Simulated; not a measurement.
# Current across vacuum gaps: Pb(111) / 4.75 Å vacuum / Pb(111) and others

Aim: how fast does the conductance fall with the vacuum gap, starting from Pb(111) / 4.75 Å vacuum / Pb(111)?

Main program and level: unnamed code; plane-wave DFT, PBEsol, PAW files; density and current solved under bias between two reservoirs (Landauer), atoms on ideal sites; PAW set soft_1.

## (1) Set-up

The cell holds 20 atoms: 20 Pb. Its edges and angles: a = 3.501 Å, b = 3.501 Å, c = 70.200 Å, α = 90.0°, β = 90.0°, γ = 120.0°. It derives from Pb. Regions: left lead, 10 atoms (10 Pb); right lead, 10 atoms (10 Pb). Vacuum lies along c.

## (2) Gap of 4.75 Å

The density is solved on a 6×6 mesh with one point along the slab's normal, since vacuum closes the cell; the transmission takes a finer 14×14 mesh, because tunnelling weighs small parts of the zone. The current is taken at 300 K, and the energy step of 0.036 eV resolves that Fermi function; the density is filled with the wider smearing of 0.1 eV, which the coarser mesh needs. The outer part of each lead acts as a reservoir.

Contents of input.yaml:

```yaml
crystal:
  lattice:
    - [3.5007442523, 0.0, 0.0]
    - [-1.7503721261, 3.0317334546, 0.0]
    - [0.0, 0.0, 70.2002228287]
  atoms:
    - { symbol: Pb, position: [0.0, 0.0, 0.0997147832] }
    - { symbol: Pb, position: [0.3333333333, 0.6666666667, 0.1404318294] }
    - { symbol: Pb, position: [0.6666666667, 0.3333333333, 0.1811488755] }
    - { symbol: Pb, position: [0.0, 0.0, 0.2218659217] }
    - { symbol: Pb, position: [0.3333333333, 0.6666666667, 0.2625829678] }
    - { symbol: Pb, position: [0.6666666667, 0.3333333333, 0.303300014] }
    - { symbol: Pb, position: [0.0, 0.0, 0.3440170601] }
    - { symbol: Pb, position: [0.3333333333, 0.6666666667, 0.3847341063] }
    - { symbol: Pb, position: [0.6666666667, 0.3333333333, 0.4254511524] }
    - { symbol: Pb, position: [0.0, 0.0, 0.4661681986] }
    - { symbol: Pb, position: [0.6666666667, 0.3333333333, 0.5338318014] }
    - { symbol: Pb, position: [0.0, 0.0, 0.5745488476] }
    - { symbol: Pb, position: [0.3333333333, 0.6666666667, 0.6152658937] }
    - { symbol: Pb, position: [0.6666666667, 0.3333333333, 0.6559829399] }
    - { symbol: Pb, position: [0.0, 0.0, 0.696699986] }
    - { symbol: Pb, position: [0.3333333333, 0.6666666667, 0.7374170322] }
    - { symbol: Pb, position: [0.6666666667, 0.3333333333, 0.7781340783] }
    - { symbol: Pb, position: [0.0, 0.0, 0.8188511245] }
    - { symbol: Pb, position: [0.3333333333, 0.6666666667, 0.8595681706] }
    - { symbol: Pb, position: [0.6666666667, 0.3333333333, 0.9002852168] }
kpoints:
  mp_grid: { grid: [6, 6, 1] }
hamiltonian:
  xc: pbesol
  pseudopotentials: { kind: paw, paw: { folder: soft_1 }, xc_functional: pbe }
scf:
  occupations: { method: fermi_dirac, width: 0.1 }
  max_iter: 80
output:
  current_voltage:
    leads: [[4, 5], [14, 15]]
    bias: [0.6]
    kmesh: [14, 14]
    de: 0.036
    electrode_ends: [9, 10]
  write_potential: true
  write_density: true
  volumetric_format: npy
  elf: true
```

Command:

```sh
$ dft run input.yaml --threads 4 --pin off --max-ram 15360MiB --backend cpu --events-out ev --progress --plain --runs-dir out
```

Numbers of over 12 decimals in the logs are rounded to 6 here.

The log of the run:

```text
Engine: dft, aarch64-unknown-linux-gnu
Pseudopotentials: kind: paw
Pseudopotential: Pb, paw, valence charge 14, recommended cutoff 420 eV (normal), soft_1/Pb.paw
Functional definition: PBEsol
  exchange = pbesol_x
  correlation = pbesol_c
Crystal: 20 atoms, lattice volume = 745.058 Å³
Basis set: ecut = 420 eV, 14497 PW (Γ)
Bands: 168, of which v1, the nominal top of the filled ones, is band 140 counted from 1 (139 counted from 0)
Symmetry: 12 space group operations
Space group: P-3m1 (ITA 164), of the structure as read, at distance tolerance 9.1e-5 Å
k-points: 7 of 36
Non-local potential: Pb, projectors of the file, l = 0: 2, l = 1: 2, l = 2: 2, l = 3: 1
PAW form: soft (Blöchl's): semilocal exchange-correlation on the pseudo side does not see the compensation charge
PAW frozen core: Pb, regenerated for the run's functional, and the local potential with it (the file was generated under x = pbe(κ = 0.804, μ = 0.219515), c = pbe(β = 0.066725))
PAW one-centre angular grid: Pb, 590 points (default); XC on 64 Gauss nodes
Initial density: superposition of atomic densities (neutral atoms: chi_scale 0, normalization atom)
Initial wavefunctions: pseudopotential atomic-orbital guess
Functional: x = pbesol(κ = 0.804, μ = 0.123457), c = pbesol(β = 0.046)
iter 1 solved again at ethr=1.30e-3 eV; its pass at ethr=3.10e-3 eV (dr2=3.63e0 eV) is discarded
SCF iter   1: F=—  HF=-235142.418368 eV  |F-HF|=—  |Δ(HF+E_count)|=         —  Δρ=8.57e-3  dr2=3.80e0  ethr=1.30e-3  ⟨swp⟩=1.3  Hψ=6027  notcnv=0
preconditioner: auto → LDOS  [metal: Δε(μ)=0.060 eV  Ē_g=15.692 eV  σ=0.100 eV  W_gap=0.15  n_scr=188 (ndim 8)  ℏωp=22.8 eV  f_vac=0.161  D(μ)=14.26/eV (n_scr^D=40)  β→1.0]
SCF iter   2: F=—  HF=-235142.026699 eV  |F-HF|=—  |Δ(HF+E_count)|=   3.92e-1  Δρ=6.01e-3  dr2=2.09e-1  ethr=1.30e-3  ⟨swp⟩=3.4  Hψ=2669  notcnv=0  defer=22
SCF iter   3: F=—  HF=-235141.978501 eV  |F-HF|=—  |Δ(HF+E_count)|=   4.82e-2  Δρ=1.92e-3  dr2=5.46e-2  ethr=7.46e-5  ⟨swp⟩=2.1  Hψ=2335  notcnv=0  defer=22
SCF iter   4: F=—  HF=-235141.964960 eV  |F-HF|=—  |Δ(HF+E_count)|=   1.35e-2  Δρ=6.45e-4  dr2=5.35e-3  ethr=1.95e-5  ⟨swp⟩=2.6  Hψ=2168  notcnv=0  defer=22
SCF iter   5: F=—  HF=-235141.963361 eV  |F-HF|=—  |Δ(HF+E_count)|=   1.60e-3  Δρ=1.84e-4  dr2=8.87e-4  ethr=1.91e-6  ⟨swp⟩=2.0  Hψ=2024  notcnv=0  defer=22
SCF iter   6: F=—  HF=-235141.963206 eV  |F-HF|=—  |Δ(HF+E_count)|=   1.55e-4  Δρ=2.00e-5  dr2=9.74e-6  ethr=3.17e-7  ⟨swp⟩=2.1  Hψ=2050  notcnv=0  defer=22
SCF iter   7: F=—  HF=-235141.963413 eV  |F-HF|=—  |Δ(HF+E_count)|=   2.07e-4  Δρ=5.49e-6  dr2=8.25e-7  ethr=3.48e-9  ⟨swp⟩=2.6  Hψ=2224  notcnv=0  defer=22
SCF iter   8: F=—  HF=-235141.963413 eV  |F-HF|=—  |Δ(HF+E_count)|=   3.34e-8  Δρ=3.87e-6  dr2=2.60e-7  ethr=3.57e-11  ⟨swp⟩=9.4  Hψ=5328  notcnv=0
SCF iter   9: F=-235141.963413 eV  HF=-235141.963413 eV  |F-HF|=8.73e-11  |Δ(HF+E_count)|=   5.28e-8  Δρ=6.14e-7  dr2=2.73e-9  ethr=3.57e-11  ⟨swp⟩=3.3  Hψ=3300  notcnv=0
SCF 1 converged in 9 iterations: F = -235141.963413 eV  dr2 = 2.73e-9
  greatest PAW one-centre occupation: 0.979 electrons in one spin orbital (limit 2), on the Pb atom at site 10 (counted from 0), in its partial waves of l = 2
bias +0 V, iteration  1: dr2 5.23e-2 eV, mean Fermi level 8.3023 eV
bias +0 V, iteration  2: dr2 2.13e-3 eV, mean Fermi level 8.3025 eV
bias +0 V, iteration  3: dr2 9.01e-5 eV, mean Fermi level 8.3028 eV
bias +0 V, iteration  4: dr2 4.99e-6 eV, mean Fermi level 8.3028 eV
bias +0 V, iteration  5: dr2 2.56e-7 eV, mean Fermi level 8.3028 eV
bias +0 V, iteration  6: dr2 4.50e-8 eV, mean Fermi level 8.3028 eV
bias +0.6 V, iteration  1: dr2 1.93e2 eV, mean Fermi level 8.2885 eV
bias +0.6 V, iteration  2: dr2 1.83e1 eV, mean Fermi level 8.3060 eV
bias +0.6 V, iteration  3: dr2 7.17e-2 eV, mean Fermi level 8.3021 eV
bias +0.6 V, iteration  4: dr2 1.42e-3 eV, mean Fermi level 8.3021 eV
bias +0.6 V, iteration  5: dr2 1.14e-4 eV, mean Fermi level 8.3020 eV
bias +0.6 V, iteration  6: dr2 1.80e-5 eV, mean Fermi level 8.3019 eV
bias +0.6 V, iteration  7: dr2 3.03e-6 eV, mean Fermi level 8.3019 eV
bias +0.6 V, iteration  8: dr2 2.03e-7 eV, mean Fermi level 8.3019 eV
bias +0.6 V, iteration  9: dr2 8.44e-9 eV, mean Fermi level 8.3019 eV
transmission: 80 of 768 steps passed
transmission: 160 of 768 steps passed
[...]
transmission: 768 of 768 steps passed
WARN: The output density's exchange-correlation potential varies sharply where the density is thin. Do not read a vacuum level from v_tot or v_xc, or from such a field of the output density. On a cell that repeats whose density bears no net charge and no dipole along the vacuum's axis use v_es (v_loc + v_h of the components); under efield.dipole_correction with no amplitude use v_es + v_field, which holds any externa [...]
SCF converged after 9 iterations
Free energy (F): -235141.963413 eV
Harris-Foulkes:  -235141.963413 eV  (|F-HF|=8.73e-11)
Internal energy: -235141.515572 eV  (E = F + TS)
E sigma→0 (E₀):  -235141.739492 eV
Entropy (-TS):   -0.447841 eV (-22.392 meV/atom)
Fermi energy:    8.297503 eV
--- Per-component energies (eV) ---
  E_band       = -1484.979650
  E_kinetic    = 5864.385388
  E_local      = -191012.657716  (includes V_loc(G=0)·N_el)
  E_nonlocal   = 6144.436886
  E_hartree    = 92843.053778
  E_xc         = -4083.056858
  E_vxc        = -2761.168679  (∫ρ·V_xc dr)
  E_paw        = -204856.314595  (= ΣΔE_a)
  E_vpaw       = -5406.074880  (= ΣTr[D̂ρ^β])
  E_aug_tail   = -0.000153  (compensation charges beyond the density's cutoff)
  E_ewald      = 59957.394295
  E_core_change = 1.243403  (= ΣΔE_core)
  E_smearing   = -0.447841  (= −TS)
  E_closure    = 0.000000  (closes the sum)
  Σ components = -235141.963413   (vs F -235141.963413, Δ=0.00e0)
--- Band table (eV; the first three rows and the last of 7) ---
  k-point 0: bands = [... 136 lower, 12.0296, 12.6006, 12.9608, 13.6682, 13.8161, 13.8161, 13.8163, 13.8163, ... 24 higher]
  k-point 1: bands = [... 136 lower, 10.4653, 10.4846, 10.7001, 10.7322, 10.8575, 10.9726, 11.1430, 11.2359, ... 24 higher]
  k-point 2: bands = [... 136 lower, 7.5257, 7.6341, 7.7824, 7.8126, 8.2712, 8.3489, 8.3761, 8.4223, ... 24 higher]
  k-point 6: bands = [... 136 lower, 6.2285, 6.2285, 6.6409, 6.6456, 6.6456, 6.6507, 6.9125, 6.9125, ... 24 higher]
--- Current–voltage curve ---
  leads      : [4, 5] from 7.00 to 32.73 and [14, 15] from 37.48 to 63.20 Å, reservoirs outside 23.37 and 46.83
  electrodes : end at 32.73 and 37.48 Å
  density    : 212 bands, filled at a thermal energy of 1.000e-1 eV; current at 300 K
  bias (V)   current (A)   every other point   every other energy   edges, levels   drop (V)   electrons moved   misfit (meV)   iterations
        +0      0.0000e0            0.0000e0             0.0000e0        0.0000e0     +0.000            0.00e0           14.9   6
      +0.6     1.1541e-5           1.2361e-5            1.1541e-5      1.1398e-10     +0.527           1.39e-2           21.9   9
  At 0 V the conductance is 1.9687e-5 S, 1.8550e14 S/m².
```

Elapsed: 4.1 min, on 4 threads of Arm Neoverse V1, shared host; peak memory 4.2 GiB.

The column dr2 measures how far the density is from self-consistency, as an energy; F and HF (Harris–Foulkes) agree once it is small.

This step gave:

| Item | Value |
| --- | --- |
| free energy | -235141.9634 eV |
| energy at zero smearing | -235141.7395 eV |
| Fermi energy | 8.298 eV |
| conductance at 0 V | 1.85e14 S/m² |
| conductance at 0 V per cell | 0.2541 G₀ |
| current at 0.6 V | 1.15e-5 A |
| voltage drop at 0.6 V | 0.5269 V |
| cell area | 10.61 Å² |
| I/V at the lowest positive bias, per cell | 0.2483 G₀ |

Cell area 10.613 Å². Table of current through one cell, I by bias:

| bias (V) | current through one cell, I (μA) |
| --- | --- |
| 0.000 | 0 |
| 0.600 | 11.5 |

Curves for up to five of the biases; the window between the two Fermi levels is ±V/2. The transmission per spin, zone mean by energy, zero at the mean Fermi level; read off at these points:

| energy (eV) | 0 V | 0.6 V |
| --- | --- | --- |
| -0.576 | - | 0.203 |
| -0.540 | - | 0.204 |
| -0.504 | - | 0.205 |
| -0.468 | - | 0.208 |
| -0.432 | - | 0.209 |
| -0.360 | - | 0.215 |
| -0.324 | - | 0.217 |
| -0.288 | 0.231 | 0.221 |
| -0.252 | 0.234 | 0.225 |
| -0.216 | 0.236 | 0.228 |
| -0.180 | 0.239 | 0.231 |
| -0.144 | 0.242 | 0.234 |
| -0.108 | 0.244 | 0.237 |
| -0.072 | 0.244 | 0.241 |
| -0.036 | 0.250 | 0.246 |
| 0.000 | 0.254 | 0.249 |
| 0.036 | 0.258 | 0.255 |
| 0.072 | 0.262 | 0.258 |
| 0.108 | 0.270 | 0.260 |
| 0.144 | 0.276 | 0.262 |
| 0.180 | 0.285 | 0.264 |
| 0.216 | 0.295 | 0.267 |
| 0.252 | 0.304 | 0.270 |
| 0.288 | 0.312 | 0.274 |
| 0.324 | - | 0.277 |
| 0.360 | - | 0.281 |
| 0.432 | - | 0.296 |
| 0.468 | - | 0.302 |
| 0.504 | - | 0.316 |
| 0.540 | - | 0.322 |
| 0.576 | - | 0.334 |

Open channels of the leads at 0 V, zone mean against energy, zero at the Fermi level:

| energy (eV) | channels left | channels right |
| --- | --- | --- |
| -0.288 | 1.17 | 1.17 |
| -0.252 | 1.17 | 1.17 |
| -0.216 | 1.23 | 1.23 |
| -0.180 | 1.23 | 1.23 |
| -0.144 | 1.23 | 1.23 |
| -0.108 | 1.23 | 1.23 |
| -0.072 | 1.29 | 1.29 |
| -0.036 | 1.29 | 1.29 |
| 0.000 | 1.29 | 1.29 |
| 0.036 | 1.29 | 1.29 |
| 0.072 | 1.35 | 1.35 |
| 0.108 | 1.26 | 1.26 |
| 0.144 | 1.26 | 1.26 |
| 0.180 | 1.29 | 1.29 |
| 0.216 | 1.35 | 1.35 |
| 0.252 | 1.35 | 1.35 |
| 0.288 | 1.35 | 1.35 |

Table of Hartree potential energy less that at 0 V, planar mean, 0.6 V by z:

z (Å), Hartree potential energy less that at 0 V, planar mean, 0.6 V (eV) and a bar from the least value:
```
        0     -0.004 ###############
        2      0.114 #####################
        4      0.231 ##########################
        6      0.303 ##############################
        8      0.303 ##############################
       10      0.300 ##############################
       12      0.299 ##############################
       14      0.295 ##############################
       16      0.291 #############################
       18      0.285 #############################
       20      0.274 #############################
       22      0.271 ############################
       24      0.272 ############################
       26      0.252 ###########################
       28      0.246 ###########################
       30      0.247 ###########################
       32      0.267 ############################
       34      0.219 ##########################
       36     -0.187 ######
       38     -0.268 ##
       40     -0.244 ###
       42     -0.246 ###
       44     -0.248 ###
       46     -0.269 ##
       48     -0.265 ##
       50     -0.270 ##
       52     -0.284 #
       54     -0.290 #
       56     -0.297 
       58     -0.301 
       60     -0.301 
       62     -0.302 
       64     -0.301 
       66     -0.243 ###
       68     -0.133 ########
       70     -0.016 ##############
```

Valence density in the ca plane at fractional y = 0.000, with atoms of Pb within 0.2 Å of it. It is the smooth field of the valence electrons, not physical close to the nuclei.

Ten steps, logarithmic in the rise over the least value, from '0' (0.0 e/Å³) to '9' (7.5 e/Å³), each cell a mean:
```
11111111111247998632111111111111110000000000
21111122211235776422122221111222210000000000
32111233321123443221223322112233221000000000
43222344432112222111234432222344321000000000
43222344432111221111234443222344321000000000
32212334322122332211233432212334321000000000
22111222221234565321122221111222211000000000
11111112111246887532111111111112110000000000
11111111111258998632111111111111110000000000
```
Columns run along c (16.0 Å, from fractional 0.74 to 0.97 of the cell), rows up along a (3.5 Å). Atoms in or near the plane, at fractional coordinates: Pb at (0.82, 0.00).

ELF in the ca plane at fractional y = 0.000, with atoms of Pb within 0.2 Å of it. It is the smooth field of the valence electrons, not physical close to the nuclei.

Ten even steps from '0' (0.00) to '9' (0.43), each cell a mean:
```
43222344445797204986444432223455543210000000
65333566654689879975456654334567765321000000
77545778765468898754678776546778886421000000
87646899876445666544789987556799998631000000
97656899976444554435789987656899998631000000
87546788875456777644688887556788887531000000
76434677764579999864567765445677776421000000
54323455545799537985455543333456654311000000
33222334445796003986444332223445543210000000
```
Columns run along c (16.0 Å, from fractional 0.74 to 0.97 of the cell), rows up along a (3.5 Å). Atoms in or near the plane, at fractional coordinates: Pb at (0.82, 0.00).

Electrostatic potential energy in the ca plane at fractional y = 0.000, with atoms of Pb within 0.2 Å of it. With pseudopotentials it is smooth inside the atoms' cores, unlike the true potential.

Ten even steps from '0' (-29 eV) to '9' (12 eV), each cell a mean:
```
99999999999850000279999999999999999999999999
99999998999973001589999899999999999999999999
88999887889987657899987789999877899999999999
68998866789999889999876678998766789999999999
68898765689999999999875578998755789999999999
78999877789998888999887778998877889999999999
89999988899986224789988889999888899999999999
99999999999861000389999999999999999999999999
99999999999840000179999999999999999999999999
```
Columns run along c (16.0 Å, from fractional 0.74 to 0.97 of the cell; values clipped at the 3rd and 97th percentile), rows up along a (3.5 Å). Atoms in or near the plane, at fractional coordinates: Pb at (0.82, 0.00).

I/V at 0.6 V is 0.2483 G0 per cell.

By hand: at 0.6 V the transmission averages 0.248 per spin between −V/2 and V/2, so I ≈ G0 T V = 7.748×10⁻⁵ S × 0.248 × 0.6 V = 1.2e-5 A, against 1.2e-5 A from the program's sum.

(Part 1 of 2 ends here.)

[Logs are printed without paths, hosts, clocks, repeated set-up lines and the standing remarks that a program may print on its own settings, such as how far it seeks lower states.]

[Hosts, paths, dates, database ids (printed as entryN), source tags and the programs' standing remarks are cut or masked in the printed files.]
